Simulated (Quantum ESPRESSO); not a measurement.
**Carriers in Li3SF (invented, antiperovskite type)**

Wanted: the gap, valleys, effective masses and constant-relaxation-time transport of Li3SF (invented, antiperovskite type).

Calculated with Quantum ESPRESSO 7.5; DFT PBEsol, scalar-relativistic, plane waves, GBRV ultrasoft pseudopotentials.

## Step 1: Starting point

Symmetry: Pm-3m, No. 221, cubic system. The conventional cell has a = 5.200 Å, b = 5.200 Å, c = 5.200 Å, α = 90.00°, β = 90.00°, γ = 90.00°. Nearest to F lie 12 Li at 3.68 Å. Nearest to S lie 6 Li at 2.60 Å. Nearest to Li lie 2 S at 2.60 Å. Farther neighbours and most contacts between anions are not listed.

## Step 2: A first look on a coarse mesh

A coarse mesh with broad smearing shows cheaply whether there is a gap and how far the cell is from rest. The later settings follow from it.

File probe.in:

```
&control
   calculation = 'scf'
   prefix = 'x'
   outdir = './tmp'
   pseudo_dir = './pseudo'
   tprnfor = .true.
   tstress = .true.
   verbosity = 'high'
/
&system
   ibrav = 0
   nat = 5
   ntyp = 3
   ecutwfc = 45.0
   ecutrho = 270.0
   occupations = 'smearing'
   smearing = 'gaussian'
   degauss = 0.01
/
&electrons
   conv_thr = 1.0d-07
   mixing_beta = 0.7
   electron_maxstep = 100
/
ATOMIC_SPECIES
 F      18.9984  F.upf
 S      32.0600  S.upf
 Li      6.9400  Li.upf
CELL_PARAMETERS angstrom
     5.200000000    0.000000000    0.000000000
     0.000000000    5.200000000    0.000000000
     0.000000000    0.000000000    5.200000000
ATOMIC_POSITIONS crystal
 F      0.000000000   0.000000000   0.000000000
 S      0.500000000   0.500000000   0.500000000
 Li     0.500000000   0.500000000   0.000000000
 Li     0.500000000   0.000000000   0.500000000
 Li     0.000000000   0.500000000   0.500000000
K_POINTS automatic
 4 4 4 0 0 0
```

The run is started by

```bash
$ OMP_NUM_THREADS=1 mpirun -n 4 pw.x -nk 4 -in probe.in > probe.out
```

The log of the run:

```text
Program PWSCF v.7.5

     This program is part of the open-source Quantum ESPRESSO suite
     for quantum simulation of materials; please cite
         "P. Giannozzi et al., J. Phys.:Condens. Matter 21 395502 (2009);
         "P. Giannozzi et al., J. Phys.:Condens. Matter 29 465901 (2017);
         "P. Giannozzi et al., J. Chem. Phys. 152 154105 (2020);
     in publications or presentations arising from this work. More details at

     Message from routine setup:
     using ibrav=0 with symmetry is DISCOURAGED, use correct ibrav instead

     G-vector sticks info
     --------------------
     sticks:   dense  smooth     PW     G-vecs:    dense   smooth      PW
     Sum        2077    1369    405                71111    38641    6043

     Using Slab Decomposition

     bravais-lattice index     =            0
     lattice parameter (alat)  =       9.8266  a.u.
     unit-cell volume          =     948.8698 (a.u.)^3
     number of atoms/cell      =            5
     number of atomic types    =            3
     number of electrons       =        22.00
     number of Kohn-Sham states=           15
     kinetic-energy cutoff     =      45.0000  Ry
     charge density cutoff     =     270.0000  Ry
     scf convergence threshold =      1.0E-07
     mixing beta               =       0.7000
     number of iterations used =            8  plain     mixing
     Exchange-correlation= SLA  PW   PSX  PSC
                           (   1   4  10   8   0   0   0)

     celldm(1)=   9.826576  celldm(2)=   0.000000  celldm(3)=   0.000000
     celldm(4)=   0.000000  celldm(5)=   0.000000  celldm(6)=   0.000000

     crystal axes: (cart. coord. in units of alat)
               a(1) = (   1.000000   0.000000   0.000000 )
               a(2) = (   0.000000   1.000000   0.000000 )
               a(3) = (   0.000000   0.000000   1.000000 )

     reciprocal axes: (cart. coord. in units 2 pi/alat)
               b(1) = (  1.000000  0.000000  0.000000 )
               b(2) = (  0.000000  1.000000  0.000000 )
               b(3) = (  0.000000  0.000000  1.000000 )

     PseudoPot. # 1 for F  read from file:
     ./pseudo/F.upf
     Pseudo is Ultrasoft, Zval =  7.0
     Using radial grid of  799 points,  4 beta functions with:
                l(1) =   0
                l(2) =   0
                l(3) =   1
                l(4) =   1
     Q(r) pseudized with  8 coefficients,  rinner =    0.950   0.950   0.950

     PseudoPot. # 2 for S  read from file:
     ./pseudo/S.upf
     Pseudo is Ultrasoft + core correction, Zval =  6.0
     Using radial grid of  907 points,  6 beta functions with:
                l(1) =   0
                l(2) =   0
                l(3) =   1
                l(4) =   1
                l(5) =   2
                l(6) =   2
     Q(r) pseudized with  8 coefficients,  rinner =    1.300   1.300   1.300
                                                       1.300   1.300

     PseudoPot. # 3 for Li read from file:
     ./pseudo/Li.upf
     Pseudo is Ultrasoft, Zval =  3.0
     Using radial grid of  751 points,  5 beta functions with:
                l(1) =   0
                l(2) =   0
                l(3) =   0
                l(4) =   1
                l(5) =   1
     Q(r) pseudized with 10 coefficients,  rinner =    1.150   1.150   1.150

     atomic species   valence    mass     pseudopotential
     F                 7.00    18.99840     F ( 1.00)
     S                 6.00    32.06000     S ( 1.00)
     Li                3.00     6.94000     Li( 1.00)

     48 Sym. Ops., with inversion, found

                                    s                        frac. trans.

      isym =  1     identity

 cryst.   s( 1) = (     1          0          0      )
                  (     0          1          0      )
                  (     0          0          1      )

 cart.    s( 1) = (  1.0000000  0.0000000  0.0000000 )
                  (  0.0000000  1.0000000  0.0000000 )
                  (  0.0000000  0.0000000  1.0000000 )

      isym =  2     180 deg rotation - cart. axis [0,0,1]

 cryst.   s( 2) = (    -1          0          0      )
                  (     0         -1          0      )
                  (     0          0          1      )

 cart.    s( 2) = ( -1.0000000  0.0000000  0.0000000 )
                  (  0.0000000 -1.0000000  0.0000000 )
                  (  0.0000000  0.0000000  1.0000000 )

      isym =  3     180 deg rotation - cart. axis [0,1,0]

 cryst.   s( 3) = (    -1          0          0      )
                  (     0          1          0      )
                  (     0          0         -1      )

 cart.    s( 3) = ( -1.0000000  0.0000000  0.0000000 )
                  (  0.0000000  1.0000000  0.0000000 )
                  (  0.0000000  0.0000000 -1.0000000 )

      isym =  4     180 deg rotation - cart. axis [1,0,0]

 cryst.   s( 4) = (     1          0          0      )
                  (     0         -1          0      )
                  (     0          0         -1      )

 cart.    s( 4) = (  1.0000000  0.0000000  0.0000000 )
                  (  0.0000000 -1.0000000  0.0000000 )
                  (  0.0000000  0.0000000 -1.0000000 )

      isym =  5     180 deg rotation - cart. axis [1,1,0]

 cryst.   s( 5) = (     0          1          0      )
[...]
cart.    s( 5) = (  0.0000000  1.0000000  0.0000000 )
[...]
isym =  6     180 deg rotation - cart. axis [1,-1,0]

 cryst.   s( 6) = (     0         -1          0      )
[...]
cart.    s( 6) = (  0.0000000 -1.0000000  0.0000000 )
[...]
isym =  7      90 deg rotation - cart. axis [0,0,-1]

 cryst.   s( 7) = (     0         -1          0      )
[...]
cart.    s( 7) = (  0.0000000  1.0000000  0.0000000 )
[...]
isym =  8      90 deg rotation - cart. axis [0,0,1]

 cryst.   s( 8) = (     0          1          0      )
[...]
cart.    s( 8) = (  0.0000000 -1.0000000  0.0000000 )
[...]
isym =  9     180 deg rotation - cart. axis [1,0,1]

 cryst.   s( 9) = (     0          0          1      )
[...]
cart.    s( 9) = (  0.0000000  0.0000000  1.0000000 )
[...]
isym = 10     180 deg rotation - cart. axis [-1,0,1]

 cryst.   s(10) = (     0          0         -1      )
[...]
cart.    s(10) = (  0.0000000  0.0000000 -1.0000000 )
[...]
isym = 11      90 deg rotation - cart. axis [0,1,0]

 cryst.   s(11) = (     0          0         -1      )
[...]
-1.8846  -1.8038  -1.7732   1.8209   3.4933   4.0683   5.0941

     occupation numbers
     1.0000   1.0000   1.0000   1.0000   1.0000   1.0000   1.0000   1.0000
     1.0000   1.0000   1.0000   0.0000   0.0000   0.0000   0.0000

          k = 0.0000 0.2500-0.5000 (  4838 PWs)   bands (ev):

   -46.8032 -46.8027 -46.8023 -20.0390 -11.9826  -2.9459  -2.8480  -2.7042
    -1.8487  -1.8144  -1.7988   2.4840   2.8449   4.0734   4.8531

     occupation numbers
     1.0000   1.0000   1.0000   1.0000   1.0000   1.0000   1.0000   1.0000
     1.0000   1.0000   1.0000   0.0000   0.0000   0.0000   0.0000

          k = 0.0000-0.5000-0.5000 (  4812 PWs)   bands (ev):

   -46.8027 -46.8027 -46.8027 -20.0388 -11.9875  -2.9340  -2.9340  -2.6689
    -1.8048  -1.7629  -1.7629   2.0348   3.6202   4.1325   4.1325

     occupation numbers
     1.0000   1.0000   1.0000   1.0000   1.0000   1.0000   1.0000   1.0000
     1.0000   1.0000   1.0000   0.0000   0.0000   0.0000   0.0000

          k = 0.2500 0.2500 0.2500 (  4842 PWs)   bands (ev):

   -46.8034 -46.8024 -46.8024 -20.0390 -11.9828  -2.8550  -2.8117  -2.8117
    -1.8331  -1.8216  -1.8216   2.1492   3.5874   3.5874   4.0182

     occupation numbers
     1.0000   1.0000   1.0000   1.0000   1.0000   1.0000   1.0000   1.0000
     1.0000   1.0000   1.0000   0.0000   0.0000   0.0000   0.0000

          k = 0.2500 0.2500-0.5000 (  4826 PWs)   bands (ev):

   -46.8030 -46.8027 -46.8024 -20.0388 -11.9878  -2.8903  -2.8201  -2.7222
    -1.8825  -1.8394  -1.7834   2.5583   3.1282   3.1980   4.1990

     occupation numbers
     1.0000   1.0000   1.0000   1.0000   1.0000   1.0000   1.0000   1.0000
     1.0000   1.0000   1.0000   0.0000   0.0000   0.0000   0.0000

          k = 0.2500-0.5000-0.5000 (  4816 PWs)   bands (ev):

   -46.8027 -46.8027 -46.8027 -20.0385 -11.9929  -2.8335  -2.8335  -2.6886
    -1.8766  -1.8401  -1.8401   2.3341   3.1557   3.1557   4.2306

     occupation numbers
     1.0000   1.0000   1.0000   1.0000   1.0000   1.0000   1.0000   1.0000
     1.0000   1.0000   1.0000   0.0000   0.0000   0.0000   0.0000

          k =-0.5000-0.5000-0.5000 (  4776 PWs)   bands (ev):

   -46.8027 -46.8027 -46.8027 -20.0382 -11.9983  -2.7074  -2.7074  -2.7074
    -1.9436  -1.9436  -1.9436   2.6864   2.6864   2.6864   5.9215

     occupation numbers
     1.0000   1.0000   1.0000   1.0000   1.0000   1.0000   1.0000   1.0000
     1.0000   1.0000   1.0000   0.0000   0.0000   0.0000   0.0000

     the Fermi energy is    -0.5151 ev

!    total energy              =    -115.91843895 Ry
     estimated scf accuracy    <       0.00000007 Ry
     smearing contrib. (-TS)   =      -0.00000000 Ry
     internal energy E=F+TS    =    -115.91843895 Ry

     The total energy is F=E-TS. E is the sum of the following terms:
     one-electron contribution =     -78.79758257 Ry
     hartree contribution      =      41.09522148 Ry
     xc contribution           =     -27.29757770 Ry
     ewald contribution        =     -50.91850015 Ry

     convergence has been achieved in   9 iterations

     Forces acting on atoms (cartesian axes, Ry/au):

     atom    1 type  1   force =     0.00000000    0.00000000    0.00000000
     atom    2 type  2   force =     0.00000000    0.00000000    0.00000000
     atom    3 type  3   force =     0.00000000    0.00000000    0.00000000
     atom    4 type  3   force =     0.00000000    0.00000000    0.00000000
     atom    5 type  3   force =     0.00000000    0.00000000    0.00000000
     The non-local contrib.  to forces
     atom    1 type  1   force =     0.00000000    0.00000000    0.00000000
     atom    2 type  2   force =     0.00000000    0.00000000    0.00000000
     atom    3 type  3   force =     0.00000000    0.00000000    0.00000000
     atom    4 type  3   force =     0.00000000    0.00000000    0.00000000
     atom    5 type  3   force =     0.00000000    0.00000000    0.00000000
     The ionic contribution  to forces
     atom    1 type  1   force =    -0.00000000   -0.00000000   -0.00000000
     atom    2 type  2   force =     0.00000000    0.00000000    0.00000000
     atom    3 type  3   force =     0.00000000    0.00000000   -0.00000000
     atom    4 type  3   force =     0.00000000   -0.00000000    0.00000000
     atom    5 type  3   force =    -0.00000000    0.00000000    0.00000000
     The local contribution  to forces
     atom    1 type  1   force =     0.00000000    0.00000000    0.00000000
[...]
The core correction contribution to forces
[...]
The Hubbard contrib.    to forces
[...]
atom    3 type  3   force =     0.00000000    0.00000000    0.00000000
     atom    4 type  3   force =     0.00000000    0.00000000    0.00000000
     atom    5 type  3   force =     0.00000000    0.00000000    0.00000000
     The SCF correction term to forces
     atom    1 type  1   force =     0.00000000    0.00000000    0.00000000
     atom    2 type  2   force =     0.00000000   -0.00000000   -0.00000000
     atom    3 type  3   force =     0.00000000    0.00000000   -0.00000000
     atom    4 type  3   force =     0.00000000    0.00000000    0.00000000
     atom    5 type  3   force =    -0.00000000    0.00000000    0.00000000

     Total force =     0.000000     Total SCF correction =     0.000000

     Computing stress (Cartesian axis) and pressure

          total   stress  (Ry/bohr**3)                   (kbar)     P=      -55.49
  -0.00037724   0.00000000   0.00000000          -55.49        0.00        0.00
   0.00000000  -0.00037724   0.00000000            0.00      -55.49        0.00
   0.00000000   0.00000000  -0.00037724            0.00        0.00      -55.49

     kinetic stress (kbar)   3579.48      0.00      0.00
                                0.00   3579.48      0.00
                                0.00      0.00   3579.48

     local   stress (kbar)  -2334.81     -0.00     -0.00
                               -0.00  -2334.81     -0.00
                               -0.00     -0.00  -2334.81

     nonloc. stress (kbar)    410.37      0.00      0.00
                                0.00    410.37      0.00
                                0.00      0.00    410.37

     hartree stress (kbar)   2123.69      0.00      0.00
                                0.00   2123.69     -0.00
                                0.00     -0.00   2123.69

     exc-cor stress (kbar)   -597.74     -0.00      0.00
                               -0.00   -597.74      0.00
                                0.00      0.00   -597.74

     corecor stress (kbar)   -605.15     -0.00     -0.00
                               -0.00   -605.15     -0.00
                               -0.00     -0.00   -605.15

     ewald   stress (kbar)  -2631.33      0.00      0.00
                                0.00  -2631.33      0.00
                                0.00      0.00  -2631.33

     hubbard stress (kbar)      0.00      0.00      0.00
                                0.00      0.00      0.00
                                0.00      0.00      0.00

     DFT-D   stress (kbar)      0.00      0.00      0.00
[...]
XDM     stress (kbar)      0.00      0.00      0.00
[...]
dft-nl  stress (kbar)      0.00      0.00      0.00
                                0.00      0.00      0.00
                                0.00      0.00      0.00

     TS-vdW  stress (kbar)      0.00      0.00      0.00
                                0.00      0.00      0.00
                                0.00      0.00      0.00

     MDB     stress (kbar)      0.00      0.00      0.00
                                0.00      0.00      0.00
                                0.00      0.00      0.00

     3D-RISM stress (kbar)      0.00      0.00      0.00
                                0.00      0.00      0.00
                                0.00      0.00      0.00

     Writing all to output data dir ./tmp/x.save/ :
     XML data file, charge density, pseudopotentials, collected wavefunctions

   JOB DONE.
```

It took 6.7 s on 4 MPI ranks of Intel Xeon Platinum 8559C (Emerald Rapids), shared host; peak memory 0.15 GiB; 26 s of CPU time.

A gap read on the k-mesh alone can miss the band edges.

Numbers from this step:

| Property | Result |
| --- | --- |
| free energy | -1577.1507 eV |
| energy per atom | -315.4301 eV |
| volume per atom | 28.12 Å³ |
| pressure | -5.549 GPa |
| gap on the ground-state mesh | 2.599 eV |

The cell starts stretched (-5.5 GPa), and the mesh shows a gap of 2.60 eV.

(Part 1 of 5 ends here.)

[Launcher and loader lines and one remark on files are left out of these logs.]

[Logs are printed without paths, hosts, clocks, repeated set-up lines and the standing remarks that a program may print on its own settings, such as how far it seeks lower states.]

[Hosts, paths, dates, database ids (printed as entryN), source tags and the programs' standing remarks are cut or masked in the printed files.]
